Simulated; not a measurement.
Records of electronic-structure calculations.

**Quasiparticle gap of WS2 (2H monolayer)**

The cell holds 3 atoms: 1 W and 2 S. Cell: a = 3.124 Å, b = 3.124 Å, c = 29.500 Å, α = 90.0°, β = 90.0°, γ = 120.0°. Vacuum lies along c.

```
W S
1.0
     3.12365    0.00000    0.00000
    -1.56183    2.70516    0.00000
     0.00000    0.00000   29.50000
W S
1 2
Cartesian
  0.0000 1.8034 14.7500
  1.5618 0.9017 16.3226
  1.5618 0.9017 13.1774
```

```
method                                               : G0W0 on HSE06, plane waves, PAW (and 1 further level or step)
program                                              : unnamed code
settings of one run                                  : cutoff 420 eV, 9×9×1 k-mesh, default PAW, empty bands 224, screening cutoff 54 eV, screening contour deformation, QP bands (v2, c2)
cost                                                 : 2 runs, 1.9 min in all on 1 × NVIDIA H100 80GB HBM3 (shared by 6 runs) with 3 threads of AMD EPYC 7R13 (Zen 3), shared host (the runs of this entry)
notes                                                : In doubt: masses and optical values from hybrid runs of this build are listed as unsure (in some of the runs), which bears on the screening that GW takes from such a start. Values taken over the cell’s volume include its vacuum. The structure was relaxed with PBEsol-D3(BJ). Limits: coarse mesh for a sheet; no spin-orbit coupling. The differences hold parts that these runs do not separate: finite bands, cutoffs and mesh, points of the zone that were not corrected, the start of G0W0, spin-orbit coupling missing from it, static nuclei, no electron-hole attraction, a cell that is not a measured one, and what each experiment reads as the gap. [rest of the remark cut]
HSE06 gap over mesh and listed points                : 2.562 eV, direct, at k = (0.333, 0.333, 0.000)
G0W0@HSE06 gap over 10 of 12 irreducible mesh points : 3.154 eV, direct, at k = (0.333, 0.333, 0.000)
GW settings                                          : 9×9×1 mesh, 224 empty bands, screening to 54 eV
known limits                                         : finite bands, screening cutoff and k mesh; no spin-orbit coupling in G0W0
```

Over 10 of 12 irreducible mesh points the G0W0 gap is 3.154 eV, direct, at k = (0.333, 0.333, 0.000). The HSE06 gap of this run on the mesh is 2.562 eV. The two states that bound the G0W0 gap lie that far apart at the start, so the correction of the gap is 3.154 − 2.562 = +0.592 eV. The valence state moves by −5.918 − (−6.069) = +0.151 eV and the conduction state by −2.764 − (−3.507) = +0.743 eV, on the run's own scale; how far single levels stand from their limit in bands is not shown.

[Paths, hosts, dates, memory and timing lines, banners, echoed tables and standing remarks are left out of the program output.]

[Logs are printed without paths, hosts, clocks, repeated set-up lines and the standing remarks that a program may print on its own settings, such as how far it seeks lower states.]

[Runs of the session that timed out or met a known fault of the program may be left out.]

[Cells called generated may have been cut or substituted from an entry of the Crystallography Open Database or the Materials Project.]

[Hosts, paths, dates, database ids (printed as entryN), source tags and the programs' standing remarks are cut or masked in the printed files.]
